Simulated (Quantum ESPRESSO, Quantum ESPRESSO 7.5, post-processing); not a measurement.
# 2H-TaS2, 1 layer: vacuum convergence

Which setting serves for 2H-TaS2, 1 layer? The runs below step through one kind of setting.

Program: Quantum ESPRESSO 7.5. Level of theory: plane-wave DFT, PBE, GBRV ultrasoft pseudopotentials. Results are calculated unless marked as measured.

Report form: the programs' logs are mostly left out.

### 1. Set-up

The cell holds 3 atoms: 2 S and 1 Ta. Cell: a = 3.340 Å, b = 3.340 Å, c = 27.488 Å, α = 90.0°, β = 90.0°, γ = 120.0°. It derives from TaS2. Vacuum lies along c.

### 2. SCF with pw.x: 24 Å of vacuum

The first run is the reference of the series.

c0.in

```
&control
  prefix = 'c0'
  outdir = './out'
  pseudo_dir = './pseudo'
  calculation = 'scf'
  tprnfor = .true.
/
&system
  ibrav = 0
  nat = 3
  ntyp = 2
  ecutwfc = 40
  ecutrho = 200
  occupations = 'smearing'
  smearing = 'fd'
  degauss = 0.004
  nspin = 2
  starting_magnetization(2) = 0.17
/
&electrons
  conv_thr = 1e-07
  mixing_beta = 0.4
  electron_maxstep = 120
  mixing_mode = 'local-TF'
/
ATOMIC_SPECIES
  S   32.0600  s_pbe_v1.4.uspp.F.UPF
  Ta  180.9479  ta_pbe_v1.uspp.F.UPF
CELL_PARAMETERS angstrom
  3.34000000000000 0.00000000000000 0.00000000000000
  -1.67000000000000 2.89252484864002 0.00000000000000
  0.00000000000000 0.00000000000000 27.48796024442176
ATOMIC_POSITIONS crystal
  S   0.333333333333 0.666666666667 0.436554764097
  Ta  0.000000000000 0.000000000000 0.500000000000
  S   0.333333333333 0.666666666667 0.563445235903
K_POINTS automatic
  12 12 1 0 0 0
```

Command:

```
> OMP_NUM_THREADS=1 mpirun -n 4 pw.x -nk 4 -in c0.in > c0.out
```

The job ended after 42 s (4 MPI ranks of Arm Neoverse V2, shared host; peak memory 1 GiB; 2.8 min of CPU time).

Read from the output:

* free energy: -2588.7970 eV
* energy at zero smearing: -2588.7840 eV
* Fermi energy: -2.470 eV
* site moments: -2.00e-4, -0.0018, -2.00e-4 μB

The program's own clock; routines nest. Time by routine:

```
  routine  wall time (s)  calls
    PWSCF          41.63      1
electrons          39.46      1
  c_bands           20.2     16
  cegterg          17.66    160
    h_psi          13.96    506
     fftw          12.06  15772
 vloc_psi          11.38    506
 sum_band           8.81     16
  mix_rho           5.01     16
     newd            3.4     16
     ffts           2.68   1786
 v_of_rho           2.18     16
   calbec           1.89    706
 init_run           1.38      1
```

The run needed 15 iterations to bring the estimated error under 1e-07 Ry; the largest force on any atom, held or free, is 2.56 eV/Å, so this geometry is far from relaxed and its levels are not those of the real material. The starting moments died out.

### 3. Potential by pp.x

The vacuum level is read from the electrostatic potential (plot_num = 11), averaged over planes.

c0.pot.in

```
&inputpp
  prefix = 'c0'
  outdir = './out'
  filplot = 'c0.pot.dat'
  plot_num = 11
/
```

Command:

```
> OMP_NUM_THREADS=1 mpirun -n 4 pp.x -in c0.pot.in > c0.pot.out
```

Wall time 1.1 s (4 MPI ranks); peak memory 0.16 GiB; 4.1 s of CPU time.

Read from the output:

| Item | Value |
| --- | --- |
| potential in the middle of the vacuum, over the Fermi level | 5.868 eV |

Electrostatic potential energy of an electron; zero at the Fermi level. Potential energy, planar mean against z:

```csv
z (Å),"potential energy, planar mean (eV)"
0,5.87
1,5.87
2,5.87
3,5.87
4,5.87
5,5.87
6,5.87
7,5.87
8,5.87
9,5.86
10,5.79
11,3.98
12,-11.0
13,-4.21
14,-6.43
15,-5.48
16,-2.74
17,5.50
18,5.85
19,5.87
20,5.87
21,5.87
22,5.87
23,5.87
24,5.87
25,5.87
26,5.87
27,5.87
```

Inside the slab this potential holds the local part of the pseudopotentials, which can be repulsive at the nuclei; only its value in the vacuum has a meaning of its own.

### 4. Ground state: 18 Å of vacuum

c2.in, as its differences from the input of step 2:

```diff
@@ -1,3 +1,3 @@
 &control
-  prefix = 'c0'
+  prefix = 'c2'
   outdir = './out'
@@ -31,7 +31,7 @@
   -1.67000000000000 2.89252484864002 0.00000000000000
-  0.00000000000000 0.00000000000000 27.48796024442176
+  0.00000000000000 0.00000000000000 21.48796024442176
 ATOMIC_POSITIONS crystal
-  S   0.333333333333 0.666666666667 0.436554764097
+  S   0.333333333333 0.666666666667 0.418839196351
   Ta  0.000000000000 0.000000000000 0.500000000000
-  S   0.333333333333 0.666666666667 0.563445235903
+  S   0.333333333333 0.666666666667 0.581160803649
 K_POINTS automatic
```

Command:

```
> OMP_NUM_THREADS=1 mpirun -n 4 pw.x -nk 4 -in c2.in > c2.out
```

The job ended after 36 s (4 MPI ranks; peak memory 0.5 GiB; 2.4 min of CPU time).

Read from the output:

- free energy: -2588.7969 eV
- Fermi energy: -1.520 eV
- magnetization: 0.07 μB
- absolute magnetization: 0.07 μB
- site moments: 0.0027, 0.0316, 0.0027 μB

The program's own clock; routines nest. Time by routine:

```
  routine  wall time (s)  calls
    PWSCF          35.46      1
electrons          33.67      1
  c_bands          17.72     17
  cegterg          15.48    170
    h_psi          12.03    582
     fftw          10.14  17328
 vloc_psi           9.75    582
 sum_band           7.32     17
  mix_rho            4.1     17
     newd           2.79     17
     ffts           2.02   1913
 v_of_rho           1.85     17
   calbec           1.64    792
 init_run           1.14      1
```

### 5. Electrostatic potential

c2.pot.in

```
&inputpp
  prefix = 'c2'
  outdir = './out'
  filplot = 'c2.pot.dat'
  plot_num = 11
/
```

Command:

```
> OMP_NUM_THREADS=1 mpirun -n 4 pp.x -in c2.pot.in > c2.pot.out
```

It took 1.1 s on 4 MPI ranks; peak memory 0.13 GiB.

Numbers from this step:

```
potential in the middle of the vacuum, over the Fermi level : 5.867 eV
```

Counted from each run's own zero (the Fermi level), the vacuum level differs from the first run's by -1 meV.

### 6. Ground state: 14 Å of vacuum

c4.in, as its differences from the input of step 4:

```diff
@@ -1,3 +1,3 @@
 &control
-  prefix = 'c2'
+  prefix = 'c4'
   outdir = './out'
@@ -31,7 +31,7 @@
   -1.67000000000000 2.89252484864002 0.00000000000000
-  0.00000000000000 0.00000000000000 21.48796024442176
+  0.00000000000000 0.00000000000000 17.48796024442176
 ATOMIC_POSITIONS crystal
-  S   0.333333333333 0.666666666667 0.418839196351
+  S   0.333333333333 0.666666666667 0.400275383873
   Ta  0.000000000000 0.000000000000 0.500000000000
-  S   0.333333333333 0.666666666667 0.581160803649
+  S   0.333333333333 0.666666666667 0.599724616127
 K_POINTS automatic
```

Command:

```
> OMP_NUM_THREADS=1 mpirun -n 4 pw.x -nk 4 -in c4.in > c4.out
```

It took 27 s on 4 MPI ranks; peak memory 0.58 GiB; 1.8 min of CPU time.

Numbers from this step:

| Item | Value |
| --- | --- |
| free energy | -2588.7968 eV |
| energy at zero smearing | -2588.7839 eV |
| Fermi energy | -0.5264 eV |
| magnetization | 0.05 μB |
| absolute magnetization | 0.05 μB |
| site moments | 0.002, 0.0229, 0.002 μB |

The program's own clock; routines nest. Time by routine:

| routine | wall time (s) | calls |
| --- | --- | --- |
| PWSCF | 26.56 | 1 |
| electrons | 25.01 | 1 |
| c_bands | 13.15 | 16 |
| cegterg | 11.57 | 160 |
| h_psi | 8.85 | 584 |
| fftw | 7.38 | 16838 |
| vloc_psi | 7.06 | 584 |
| sum_band | 5.43 | 16 |
| mix_rho | 2.96 | 16 |
| newd | 2.2 | 16 |
| ffts | 1.58 | 1778 |
| v_of_rho | 1.4 | 16 |
| calbec | 1.27 | 784 |
| init_run | 0.99 | 1 |

### 7. Electrostatic potential

c4.pot.in

```
&inputpp
  prefix = 'c4'
  outdir = './out'
  filplot = 'c4.pot.dat'
  plot_num = 11
/
```

Command:

```
> OMP_NUM_THREADS=1 mpirun -n 4 pp.x -in c4.pot.in > c4.pot.out
```

It took 0.98 s on 4 MPI ranks; peak memory 0.12 GiB.

This step gave:

* potential in the middle of the vacuum, over the Fermi level: 5.868 eV

Counted from each run's own zero (the Fermi level), the vacuum level differs from the first run's by -0 meV.

### 8. Self-consistent run: 12 Å of vacuum

c6.in, as its differences from the input of step 6:

```diff
@@ -1,3 +1,3 @@
 &control
-  prefix = 'c4'
+  prefix = 'c6'
   outdir = './out'
@@ -31,7 +31,7 @@
   -1.67000000000000 2.89252484864002 0.00000000000000
-  0.00000000000000 0.00000000000000 17.48796024442176
+  0.00000000000000 0.00000000000000 15.48796024442176
 ATOMIC_POSITIONS crystal
-  S   0.333333333333 0.666666666667 0.400275383873
+  S   0.333333333333 0.666666666667 0.387397688612
   Ta  0.000000000000 0.000000000000 0.500000000000
-  S   0.333333333333 0.666666666667 0.599724616127
+  S   0.333333333333 0.666666666667 0.612602311388
 K_POINTS automatic
```

Command:

```
> OMP_NUM_THREADS=1 mpirun -n 4 pw.x -nk 4 -in c6.in > c6.out
```

Elapsed: 27 s, on 4 MPI ranks; peak memory 0.57 GiB.

Read from the output:

```
free energy             : -2588.7971 eV
energy at zero smearing : -2588.7841 eV
Fermi energy            : 0.1631 eV
```

The program's own clock; routines nest. Time by routine:

| routine | wall time (s) | calls |
| --- | --- | --- |
| PWSCF | 26.7 | 1 |
| electrons | 25.36 | 1 |
| c_bands | 13.95 | 19 |
| cegterg | 12.32 | 190 |
| h_psi | 9.1 | 765 |
| fftw | 7.35 | 21034 |
| vloc_psi | 7.13 | 765 |
| sum_band | 5.35 | 19 |
| mix_rho | 2.7 | 19 |
| newd | 1.9 | 19 |
| v_of_rho | 1.52 | 19 |
| calbec | 1.37 | 995 |
| ffts | 1.33 | 2033 |
| h_psi:calbec | 0.97 | 765 |

### 9. Potential by pp.x

c6.pot.in

```
&inputpp
  prefix = 'c6'
  outdir = './out'
  filplot = 'c6.pot.dat'
  plot_num = 11
/
```

Command:

```
> OMP_NUM_THREADS=1 mpirun -n 4 pp.x -in c6.pot.in > c6.pot.out
```

The job ended after 0.96 s (4 MPI ranks; peak memory 0.11 GiB).

Counted from each run's own zero (the Fermi level), the vacuum level differs from the first run's by -0 meV.

### 10. Self-consistent run: 10 Å of vacuum

c8.in, as its differences from the input of step 8:

```diff
@@ -1,3 +1,3 @@
 &control
-  prefix = 'c6'
+  prefix = 'c8'
   outdir = './out'
@@ -31,7 +31,7 @@
   -1.67000000000000 2.89252484864002 0.00000000000000
-  0.00000000000000 0.00000000000000 15.48796024442176
+  0.00000000000000 0.00000000000000 13.48796024442176
 ATOMIC_POSITIONS crystal
-  S   0.333333333333 0.666666666667 0.387397688612
+  S   0.333333333333 0.666666666667 0.370700974009
   Ta  0.000000000000 0.000000000000 0.500000000000
-  S   0.333333333333 0.666666666667 0.612602311388
+  S   0.333333333333 0.666666666667 0.629299025991
 K_POINTS automatic
```

Command:

```
> OMP_NUM_THREADS=1 mpirun -n 4 pw.x -nk 4 -in c8.in > c8.out
```

Elapsed: 20 s, on 4 MPI ranks; peak memory 0.67 GiB; 81 s of CPU time.

This step gave:

| Property | Result |
| --- | --- |
| free energy | -2588.7970 eV |
| energy at zero smearing | -2588.7840 eV |
| Fermi energy | 1.057 eV |
| magnetization | 0.02 μB |
| absolute magnetization | 0.02 μB |
| site moments | 9.00e-4, 0.0114, 9.00e-4 μB |

The program's own clock; routines nest. Time by routine:

```
  routine  wall time (s)  calls
    PWSCF          19.79      1
electrons          18.58      1
  c_bands          10.48     16
  cegterg            9.2    160
    h_psi           6.96    621
     fftw           5.77  17496
 vloc_psi           5.56    621
 sum_band           3.93     16
  mix_rho           1.78     16
     newd           1.34     16
 v_of_rho           1.12     16
   calbec           0.99    821
     ffts           0.96   1470
 init_run           0.78      1
```

### 11. Electrostatic potential

c8.pot.in

```
&inputpp
  prefix = 'c8'
  outdir = './out'
  filplot = 'c8.pot.dat'
  plot_num = 11
/
```

Command:

```
> OMP_NUM_THREADS=1 mpirun -n 4 pp.x -in c8.pot.in > c8.pot.out
```

Run time: 0.93 s. Hardware: 4 MPI ranks; peak memory 0.1 GiB.

Read from the output:

| Item | Value |
| --- | --- |
| potential in the middle of the vacuum, over the Fermi level | 5.867 eV |

Counted from each run's own zero (the Fermi level), the vacuum level differs from the first run's by -1 meV.

### 12. SCF with pw.x: 8 Å of vacuum

c10.in, as its differences from the input of step 10:

```diff
@@ -1,3 +1,3 @@
 &control
-  prefix = 'c8'
+  prefix = 'c10'
   outdir = './out'
@@ -31,7 +31,7 @@
   -1.67000000000000 2.89252484864002 0.00000000000000
-  0.00000000000000 0.00000000000000 13.48796024442176
+  0.00000000000000 0.00000000000000 11.48796024442176
 ATOMIC_POSITIONS crystal
-  S   0.333333333333 0.666666666667 0.370700974009
+  S   0.333333333333 0.666666666667 0.348190619996
   Ta  0.000000000000 0.000000000000 0.500000000000
-  S   0.333333333333 0.666666666667 0.629299025991
+  S   0.333333333333 0.666666666667 0.651809380004
 K_POINTS automatic
```

Command:

```
> OMP_NUM_THREADS=1 mpirun -n 4 pw.x -nk 4 -in c10.in > c10.out
```

Wall time 17 s (4 MPI ranks); peak memory 0.6 GiB; 67 s of CPU time.

This step gave:

* free energy: -2588.7960 eV
* energy at zero smearing: -2588.7831 eV
* Fermi energy: 2.265 eV
* magnetization: 0.01 μB
* site moments: 5.00e-4, 0.0072, 5.00e-4 μB

The program's own clock; routines nest. Time by routine:

```
  routine  wall time (s)  calls
    PWSCF          16.36      1
electrons          15.26      1
  c_bands           8.59     16
  cegterg           7.56    160
    h_psi           5.61    619
     fftw           4.57  17676
 vloc_psi           4.41    619
 sum_band           3.26     16
  mix_rho            1.4     16
     newd           1.16     16
 v_of_rho           0.92     16
   calbec           0.85    819
     ffts           0.71   1460
 init_run           0.69      1
```

### 13. Electrostatic potential

c10.pot.in

```
&inputpp
  prefix = 'c10'
  outdir = './out'
  filplot = 'c10.pot.dat'
  plot_num = 11
/
```

Command:

```
> OMP_NUM_THREADS=1 mpirun -n 4 pp.x -in c10.pot.in > c10.pot.out
```

It took 0.9 s on 4 MPI ranks; peak memory 0.1 GiB.

Numbers from this step:

- potential in the middle of the vacuum, over the Fermi level: 5.861 eV

Counted from each run's own zero (the Fermi level), the vacuum level differs from the first run's by -7 meV.

### 14. The series side by side

All levels:

```
         level  vacuum level over the Fermi level (eV)  its change from the first (meV)  energy from the first (meV an atom)  SCF iterations  wall time (s)  peak memory (GiB)  CPU time (s)
24 Å of vacuum                                   5.868                                0                                    0              15          42.24                  1         168.3
18 Å of vacuum                                   5.867                           -1.147                             0.009229              16          36.02                0.5         143.6
14 Å of vacuum                                   5.868                          -0.3281                              0.04492              15          27.12               0.58           108
12 Å of vacuum                                   5.868                          -0.2671                             -0.03937              18          27.25               0.57         108.6
10 Å of vacuum                                   5.867                           -1.454                             0.007256              15          20.35               0.67         81.04
 8 Å of vacuum                                   5.861                           -6.512                               0.3245              15          16.91                0.6         67.29
```

### 15. Outcome

| Quantity | Value |
| --- | --- |
| vacuum level over the Fermi level, 24 Å of vacuum | 5.868 eV |
| cheapest step of the main series that, with all steps before it, keeps the vacuum level within 20 meV of the first | 8 Å of vacuum: -7 meV, 67 s of CPU time against 2.8 min |
| setting with the largest shift of the level | 8 Å of vacuum: -7 meV |

The cheapest step of the main series that, with all steps before it, keeps the vacuum level within 20 meV of the first is 8 Å of vacuum: -7 meV, 67 s of CPU time against 2.8 min. Over the series the energy moves by up to 0.324 meV an atom and the vacuum level by up to 7 meV. The level is read in the middle of the vacuum, where a short gap still holds the tails of both faces. The times come from a shared host and are rough. Peak memory is sampled during the run and can miss the peak. The geometry is as built, not relaxed.

[Logs are printed without paths, hosts, clocks, repeated set-up lines and the standing remarks that a program may print on its own settings, such as how far it seeks lower states.]

[Hosts, paths, dates, database ids (printed as entryN), source tags and the programs' standing remarks are cut or masked in the printed files.]

[Maps of the electrostatic potential energy from the unnamed code leave out the sawtooth potential of an applied field or a dipole correction, so their vacuum need not be flat; planar profiles and work functions include it.]
